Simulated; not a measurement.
# 1T-PtSSe monolayer in a perpendicular field, part 2 of 2

Wanted: the out-of-plane response of the 1T-PtSSe monolayer. A positive field points along +c.

Plane-wave DFT, PBE-D3(BJ), built-in PAW.

So far. Step 2 (Relaxing the slab): The lattice constant a goes from 3.660 to 3.622 Å.

**3. Single point, field 0, start network**

A sawtooth potential applies the field, turning back in the middle of the vacuum. With the dipole correction the typed value is the field outside the slab. The induced dipole is small, so the SCF threshold is tight.

The cell differs from the one that the last finished run ended in (c 35.222 → 20.572 Å).

Contents of input.yaml:

```yaml
crystal:
  lattice:
    - [3.622201006, 0.0, 0.0]
    - [-1.811100503, 3.1369180888, 0.0]
    - [0.0, 0.0, 20.5720333821]
  atoms:
    - { symbol: Se, position: [0.6666666667, 0.3333333333, 0.4374871377] }
    - { symbol: Pt, position: [0.0, 0.0, 0.5032819769] }
    - { symbol: S, position: [0.3333333333, 0.6666666667, 0.5625128623] }
kpoints:
  mp_grid: { grid: [18, 18, 1] }
  band_path:
    path: [[0, 0, 0], [0.5, 0, 0], [0.33333333, 0.33333333, 0], [0, 0, 0]]
    npoints: 16
hamiltonian:
  xc: pbe
  dispersion: d3bj
scf:
  occupations: { method: fermi_dirac, width: 0.02585 }
  convergence: { dr2_threshold: 1.0e-10 }
efield:
  axis: 3
  dipole_correction: true
  ramp_position: 0.97
  ramp_width: 0.06
  amplitude: 0
output:
  dos: { projected: true, e_range: [-6, 5] }
  write_potential: true
  write_density: true
  volumetric_format: npy
  elf: true
```

Command:

```
$ dft run input.yaml --threads 2 --pin off --max-ram 3072MiB --backend cpu --events-out ev --progress --plain --runs-dir out
```

Numbers of over 12 decimals in the logs are rounded to 6 here.

What it wrote:

```text
[...]
Crystal: 3 atoms, lattice volume = 233.751 Å³
Basis set: ecut = 420 eV, 4497 PW (Γ)
Bands: 24, of which v1, the nominal top of the filled ones, is band 20 counted from 1 (19 counted from 0)
Symmetry: 6 space group operations
[...]
k-points: 37 of 324 (time reversal used)
[...]
SCF iter   1: F=—  HF=-18896.105904 eV  |F-HF|=—  |Δ(HF+E_count)|=         —  Δρ=1.48e-3  dr2=3.62e-3  ethr=1.77e-3  p=-0.044 e·Å  D=-3.39e-2 V/Å  ΔV_dip=0.70 eV  dr2_dipole=8.48e-5  V_vac-E_F(+/−)=5.55/4.86 eV  ⟨swp⟩=9.0  Hψ=4787  notcnv=0
efield: sawtooth ramp at fractional position 0.9700 (set: `efield.ramp_position`, or a place that a band, a saddle search or an elastic batch's reference lends), width 0.0600; the density the first Hamiltonian is built on has a dipole p = -0.044 e·Å; the dipole correction subtracts the counter field D = -3.39e-2 V/Å, which shifts the + side's vacuum level by +0.70 eV against the − side's; the planar-averaged density in the ramp window peaks in size at 8.8e-6 e/Å³
[...]
SCF iter   2: F=—  HF=-18896.108799 eV  |F-HF|=—  |Δ(HF+E_count)|=   2.90e-3  Δρ=7.78e-4  dr2=1.95e-3  ethr=9.04e-6  p=-0.047 e·Å  D=-3.66e-2 V/Å  ΔV_dip=0.75 eV  dr2_dipole=7.48e-5  V_vac-E_F(+/−)=5.58/4.83 eV  ⟨swp⟩=2.9  Hψ=2250  notcnv=0
[...]
SCF iter  10: F=-18896.108980 eV  HF=-18896.108980 eV  |F-HF|=7.64e-11  |Δ(HF+E_count)|=  4.00e-10  Δρ=1.19e-7  dr2=3.88e-11  ethr=1.00e-12  p=-0.047 e·Å  D=-3.60e-2 V/Å  ΔV_dip=0.74 eV  dr2_dipole=1.94e-12  V_vac-E_F(+/−)=5.55/4.81 eV  ⟨swp⟩=2.7  Hψ=3340  notcnv=0
SCF 1 converged in 10 iterations: F = -18896.108980 eV  dr2 = 3.88e-11
[...]
NSCF: frozen V_eff on 49 k-points
efield: sawtooth ramp at fractional position 0.9700 (kept from the solve that this one continues, or follows in the run), width 0.0600; the density the first Hamiltonian is built on has a dipole p = -0.047 e·Å; the dipole correction subtracts the counter field D = -3.60e-2 V/Å, which shifts the + side's vacuum level by +0.74 eV against the − side's; the planar-averaged density in the ramp window peaks in size at 8.1e-6 e/Å³
[...]
SCF converged after 10 iterations
Free energy (F): -18896.108980 eV
[...]
Internal energy: -18896.108980 eV  (E = F + TS)
E sigma→0 (E₀):  -18896.108980 eV
Fermi energy:    -0.920522 eV
Dipole field:    D = -0.036003 V/Å  (p = -0.046508 e·Å, saw-weighted, corrected)
Work function:   Φ+ = 5.5474 eV   Φ− = 4.8068 eV
Levels:          The Fermi level and band energies are counted from a zero that moves with the ramp; work functions are not
[...]
--- Band table (eV; the first three rows and the last of 37) ---
  k-point 0: bands = [... 16 lower, -2.9417, -2.3202, -1.8260, -1.8260, 1.3755, 1.3755, 3.0548, 3.9282]
  k-point 1: bands = [... 16 lower, -3.0324, -2.3326, -1.8141, -1.7853, 1.1447, 1.3200, 3.1482, 4.0202]
  k-point 2: bands = [... 16 lower, -3.3021, -2.2670, -1.7994, -1.7312, 0.6309, 1.1849, 3.3879, 4.2235]
  k-point 36: bands = [... 16 lower, -4.3792, -3.8924, -2.7127, -2.4490, -0.0321, 0.4657, 4.6527, 6.6772]
```

It took 42 s on 2 threads of Intel Xeon at 2.50GHz (Skylake/Cascade Lake), shared host; peak memory 0.59 GiB; 66 s of CPU time.

Numbers from this step:

* gap on the k-mesh: 1.539 eV
* dipole along the normal: -0.04651 e·Å
* gap along the path: 1.545 eV
* smallest direct gap along the path: 1.653 eV
* step between the vacuum levels: 0.7407 eV
* ionisation energy, upper face: 6.337 eV
* electron affinity, upper face: 4.792 eV
* ionisation energy, lower face: 5.597 eV
* gap, the smaller of path and mesh: 1.539 eV

Running mean over a fixed 2.7 Å (it still follows the layers) of the planar mean; the ramp of the sawtooth is left out. The electron's electrostatic potential energy less the Fermi level by z:

z (Å), electron's electrostatic potential energy less the Fermi level (eV) and a bar from the least value:
```
     2.86       4.81 ############################
     3.29       4.81 ############################
     3.71       4.81 ############################
     4.00       4.81 ############################
     4.43       4.81 ############################
     4.86       4.80 ############################
     5.29       4.80 ############################
     5.71       4.79 ############################
     6.00       4.76 ############################
     6.43       4.64 ############################
     6.86       4.22 ###########################
     7.29       3.17 #########################
     7.71       1.82 ######################
     8.14       0.26 ###################
     8.43      -1.10 ################
     8.86      -3.68 ###########
     9.29      -6.41 ######
     9.71      -8.23 ##
    10.14      -8.97 
    10.43      -9.16 
    10.86      -8.80 #
    11.29      -7.00 ####
    11.71      -4.20 ##########
    12.14      -1.31 ################
    12.43       0.33 ###################
    12.86       2.37 ########################
    13.29       4.09 ###########################
    13.71       5.12 #############################
    14.14       5.43 ##############################
    14.57       5.52 ##############################
    14.86       5.53 ##############################
    15.29       5.54 ##############################
    15.71       5.55 ##############################
    16.14       5.55 ##############################
    16.57       5.55 ##############################
    16.86       5.55 ##############################
    17.29       5.55 ##############################
    17.71       5.55 ##############################
```

The density of states has structure finer than the step of the table below, so its rows give means over 0.2 eV, whole bins alone (the curve runs from -6 to 2.74 eV). Peaks (eV: height): -5.83: 12.4, -4.51: 11.9, -2.99: 13.2, -1.26: 6.22, -0.90: 6.24, 0.89: 7.90, 1.61: 6.40.

Density of states against energy, zero at the Fermi level of the run, which the smearing sets inside the gap; means over each step:

energy (eV), density of states (states/eV a cell) and a bar:
```
     -5.8        7.6 ##############################
     -5.6        3.0 ############
     -5.4        3.5 ##############
     -5.2        2.5 ##########
     -5.0        1.6 ######
     -4.8        1.6 ######
     -4.6        5.3 #####################
     -4.4        3.1 ############
     -4.2        3.4 #############
     -4.0        3.0 ############
     -3.8        2.3 #########
     -3.6        0.7 ###
     -3.4        1.0 ####
     -3.2        1.4 ######
     -3.0        7.6 ##############################
     -2.8        3.1 ############
     -2.6        1.5 ######
     -2.4        1.5 ######
     -2.2        3.1 ############
     -2.0        3.0 ############
     -1.8        2.1 ########
     -1.6        2.3 #########
     -1.4        3.9 ###############
     -1.2        3.3 #############
     -1.0        2.9 ###########
     -0.8        2.3 #########
     -0.6        0.0 
     -0.4        0.0 
     -0.2        0.0 
      0.0        0.0 
      0.2        0.0 
      0.4        0.0 
      0.6        0.0 
      0.8        2.1 ########
      1.0        4.0 ################
      1.2        1.7 #######
      1.4        2.5 ##########
      1.6        4.6 ##################
      1.8        3.7 ###############
      2.0        1.5 ######
      2.2        0.5 ##
      2.4        0.0
```

Projected DOS per atom over height of the atomic layer and energy from the Fermi level. Layers: Se Pt S from below.

Ten even steps from '_' (0.00 states/eV) to '@' (3.71 states/eV), each cell a mean:
```
______
______
------
::....
::::::
______
______
______
____..
--..--
--::--
..::::
::::::
..::..
::@@..
__..__
__==__
..==..
::++::
..::__
::--::
::%%--
```
Columns: height of the atomic layer (Å) from 9 to 11.6 (not evenly spaced); rows upwards: energy from the Fermi level (eV) from -5.96 to 2.68.

Electronic bands along the path, in eV, zero at the Fermi level of the run, which the smearing sets inside the gap:

```tsv
point	band 17	band 18	band 19	band 20	band 21	band 22	band 23	band 24
Γ	-2.02	-1.40	-0.91	-0.91	2.30	2.30	3.98	4.85
halfway	-2.96	-1.41	-1.15	-0.99	0.76	1.86	5.01	5.35
M	-3.07	-2.66	-2.64	-2.19	1.80	2.03	4.24	5.63
halfway	-3.24	-2.96	-2.06	-1.61	1.22	1.67	4.98	6.73
K	-3.46	-2.97	-1.79	-1.53	0.89	1.39	5.57	7.60
halfway	-2.99	-1.69	-1.44	-0.81	1.06	1.22	5.46	5.88
Γ	-2.02	-1.40	-0.91	-0.91	2.30	2.30	3.98	4.85
```

Electrostatic potential energy in the ca plane at fractional y = 0.000, with atoms of Pt within 0.2 Å of it. With pseudopotentials it is smooth inside the atoms' cores, unlike the true potential.

Ten even steps from '0' (-41 eV) to '9' (4 eV), each cell a mean:
```
99999999999999999999971000279999999999999999
99999999999999999999985102689999999999999999
99999999999999999999888777889999999999999999
99999999999999999998788898888999999999999999
99999999999999999988778999888999999999999999
99999999999999999998888888888999999999999999
99999999999999999999887435789999999999999999
99999999999999999999972000489999999999999999
99999999999999999999960000179999999999999999
```
Columns run along c (16.0 Å, from fractional 0.08 to 0.86 of the cell; values clipped at the 3rd and 97th percentile), rows up along a (3.6 Å). Atoms in or near the plane, at fractional coordinates: Pt at (0.50, 0.00).

ELF in the ca plane at fractional y = 0.000, with atoms of Pt within 0.2 Å of it. It is the smooth field of the valence electrons, not physical close to the nuclei.

Ten even steps from '0' (0.00) to '9' (0.70), each cell a mean:
```
00000000000000002358998632000000000000000000
00000000000000123445775432100000000000000000
00000000000013567764444566531000000000000000
00000000000136899875225799874200000000000000
00000000000146999975225899985210000000000000
00000000000124788875334788753100000000000000
00000000000001345554554454321000000000000000
00000000000000012346897432100000000000000000
00000000000000002369999742000000000000000000
```
Columns run along c (16.0 Å, from fractional 0.14 to 0.92 of the cell), rows up along a (3.6 Å). Atoms in or near the plane, at fractional coordinates: Pt at (0.50, 0.00).

Valence density in the ca plane at fractional y = 0.000, with atoms of Pt within 0.2 Å of it. It is the smooth field of the valence electrons, not physical close to the nuclei.

Ten steps, logarithmic in the rise over the least value, from '0' (0 e/Å³) to '9' (11 e/Å³), each cell a mean:
```
00000000000000001258998521000000000000000000
00000000000000011235776321000000000000000000
00000000000000012233443322100000000000000000
00000000000000122332222332100000000000000000
00000000000000123332222332110000000000000000
00000000000000112333233322100000000000000000
00000000000000011234554321100000000000000000
00000000000000001247887421000000000000000000
00000000000000001258998631000000000000000000
```
Columns run along c (16.0 Å, from fractional 0.14 to 0.92 of the cell), rows up along a (3.6 Å). Atoms in or near the plane, at fractional coordinates: Pt at (0.50, 0.00).

The gap is 1.54 eV, with the valence edge 6.34 eV and the conduction edge 4.79 eV under the upper vacuum level. Spin-orbit coupling, left out in this run, matters for the bands of elements this heavy.

**4. Atoms held, field 0.1 V/Å**

Edit input.yaml of step 3 so:

```diff
@@ -23,7 +23,6 @@
   dipole_correction: true
-  ramp_position: 0.97
-  ramp_width: 0.06
-  amplitude: 0
+  ramp_position: 0.9392
+  ramp_width: 0.1142
+  amplitude: 0.1
 output:
-  dos: { projected: true, e_range: [-6, 5] }
   write_potential: true
@@ -31,2 +30 @@
   volumetric_format: npy
-  elf: true
```

What it wrote:

```text
[...]
Crystal: 3 atoms, lattice volume = 233.751 Å³
Basis set: ecut = 420 eV, 4497 PW (Γ)
Bands: 24, of which v1, the nominal top of the filled ones, is band 20 counted from 1 (19 counted from 0)
Symmetry: 6 space group operations
[...]
k-points: 37 of 324 (time reversal used)
[...]
--- Band table (eV; the first three rows and the last of 37) ---
  k-point 0: bands = [... 16 lower, -2.9490, -2.3104, -1.8238, -1.8238, 1.3769, 1.3769, 2.9121, 3.8472]
  k-point 1: bands = [... 16 lower, -3.0369, -2.3281, -1.8120, -1.7809, 1.1460, 1.3214, 2.9941, 3.9297]
  k-point 2: bands = [... 16 lower, -3.3026, -2.2699, -1.7972, -1.7235, 0.6321, 1.1864, 3.2063, 4.1602]
  k-point 36: bands = [... 16 lower, -4.3788, -3.8885, -2.7148, -2.4434, -0.0336, 0.4689, 4.6463, 6.6320]
[key lines of the parts left out:]
SCF converged after 13 iterations
Free energy (F): -18896.105807 eV
Fermi energy:    -0.915919 eV
Dipole field:    D = -0.013127 V/Å  (p = -0.016957 e·Å, saw-weighted, corrected)
```

The job ended after 46 s (2 threads; peak memory 0.57 GiB; 72 s of CPU time).

The dipole is -0.0170 e·Å, 0.0296 e·Å from its value without field, and the gap 1.530 eV.

**5. Atoms held, field -0.1 V/Å**

Edit input.yaml of step 4 so:

```diff
@@ -25,3 +25,3 @@
   ramp_width: 0.1142
-  amplitude: 0.1
+  amplitude: -0.1
 output:
```

What it wrote:

```text
[...]
Crystal: 3 atoms, lattice volume = 233.751 Å³
Basis set: ecut = 420 eV, 4497 PW (Γ)
Bands: 24, of which v1, the nominal top of the filled ones, is band 20 counted from 1 (19 counted from 0)
Symmetry: 6 space group operations
[...]
k-points: 37 of 324 (time reversal used)
[...]
--- Band table (eV; the first three rows and the last of 37) ---
  k-point 0: bands = [... 16 lower, -2.9301, -2.3255, -1.8237, -1.8237, 1.3785, 1.3785, 3.1540, 3.8350]
  k-point 1: bands = [... 16 lower, -3.0238, -2.3327, -1.8118, -1.7853, 1.1477, 1.3230, 3.2573, 3.9093]
  k-point 2: bands = [... 16 lower, -3.2973, -2.2599, -1.7971, -1.7345, 0.6341, 1.1879, 3.5234, 4.0718]
  k-point 36: bands = [... 16 lower, -4.3752, -3.8918, -2.7062, -2.4502, -0.0262, 0.4669, 4.6626, 6.7197]
[key lines of the parts left out:]
SCF converged after 12 iterations
Free energy (F): -18896.115108 eV
Fermi energy:    -0.920691 eV
Dipole field:    D = -0.058869 V/Å  (p = -0.076046 e·Å, saw-weighted, corrected)
```

Elapsed: 41 s, on 2 threads; peak memory 0.57 GiB; 70 s of CPU time.

The dipole is -0.0760 e·Å, -0.0295 e·Å from its value without field, and the gap 1.548 eV.

**6. Response, atoms held**

This step: plane-wave DFT, PBE-D3(BJ), built-in PAW; response to a field along the normal, atoms held.

The dipoles give the slope, and the difference of two potentials shows where the field is screened.

This step gave:

| Property | Result |
| --- | --- |
| equivalent conductor thickness p/(ε₀AE) | 4.705 Å |
| distance between the outer atoms | 2.572 Å |

Dipole of the cell against applied field:

```tsv
applied field (V/Å)	dipole of the cell (e·Å)
-0.1000	-0.0760
0.0000	-0.0465
0.1000	-0.0170
```

Local field over the applied field, running mean. From the potentials at -0.1 and 0.1 V/Å; running mean over 2.5 Å. The local field over applied field by z:

```tsv
z (Å)	local field over applied field
4.00	0.999
4.29	0.999
4.71	0.997
5.00	0.994
5.43	0.986
5.71	0.975
6.00	0.958
6.43	0.910
6.71	0.857
7.00	0.785
7.43	0.652
7.71	0.555
8.14	0.402
8.43	0.303
8.71	0.213
9.14	0.110
9.43	0.0659
9.71	0.0381
10.14	0.0191
10.43	0.0229
10.86	0.0537
11.14	0.0925
11.43	0.149
11.86	0.265
12.14	0.358
12.43	0.459
12.86	0.611
13.14	0.706
13.57	0.830
13.86	0.891
14.14	0.935
14.57	0.971
14.86	0.984
15.14	0.991
15.57	0.997
15.86	0.998
16.29	0.999
16.57	1.000
```

Electrons, planar mean, per unit field. The induced electron density by z:

```tsv
z (Å)	induced electron density (e/Å³ per V/Å)
4.5	9.1e-6
5.0	2.7e-5
5.5	7.7e-5
6.0	2.1e-4
6.5	5.3e-4
7.0	0.00125
7.5	0.00254
8.0	0.00333
8.5	0.00176
9.0	0.00110
9.5	4.1e-4
10.0	-2.7e-4
10.5	-1.5e-4
11.0	-8.6e-5
11.5	-0.00127
12.0	-0.00194
12.5	-0.00336
13.0	-0.00237
13.5	-0.00109
14.0	-4.2e-4
14.5	-1.6e-4
15.0	-5.3e-5
15.5	-1.8e-5
16.0	-5.6e-6
16.5	-1.8e-6
```

The smaller of the gaps on the path and on the k-mesh, counted as 0 under 0.03 eV. Table of gap by applied field:

```tsv
applied field (V/Å)	gap (eV)
-0.1000	1.55
0.0000	1.54
0.1000	1.53
```

By hand: between -0.1 and 0.1 V/Å the dipole changes by 0.05909 e·Å, a slope of 0.2954 e·Å²/V. A perfect conductor of thickness t has p = ε₀AEt, so t = 180.95 × 0.2954 / 11.363 = 4.71 Å (e/ε₀ = 180.95 V·Å, A in Å²).

The induced dipole is that of a conductor 4.71 Å thick.

**7. What came out**

| Quantity | Value |
| --- | --- |
| gap without field | 1.54 eV |
| ionisation energy, upper face | 6.34 eV |
| electron affinity, upper face | 4.79 eV |
| step between the vacuum levels | 0.741 eV |
| equivalent conductor thickness, atoms held | 4.71 Å |

The induced dipole equals that of a perfect conductor 4.71 Å thick, while the outer atoms lie 2.57 Å apart; an out-of-plane ε follows only once a thickness t is chosen, by 1 − 1/ε = 4.71 Å / t. The two faces differ: the vacuum level above lies 0.74 eV higher than the one below. The gap stays within 0.01 eV of 1.54 eV over the fields run, up to 0.1 V/Å in size. Semilocal functionals give gaps that are too small, and excitons are not included. Spin-orbit coupling is left out, which matters for the bands of elements this heavy.

[Logs are printed without paths, hosts, clocks, repeated set-up lines and the standing remarks that a program may print on its own settings, such as how far it seeks lower states.]

[Hosts, paths, dates, database ids (printed as entryN), source tags and the programs' standing remarks are cut or masked in the printed files.]

[Maps of the electrostatic potential energy from the program leave out the sawtooth potential of an applied field or a dipole correction, so their vacuum need not be flat; planar profiles and work functions include it.]

[The density of states shown here was stored with 400 of the rows of the run's finer table, so its peaks can read low, often by over a quarter, or be missed, and its means over a window can be off by a tenth or more.]
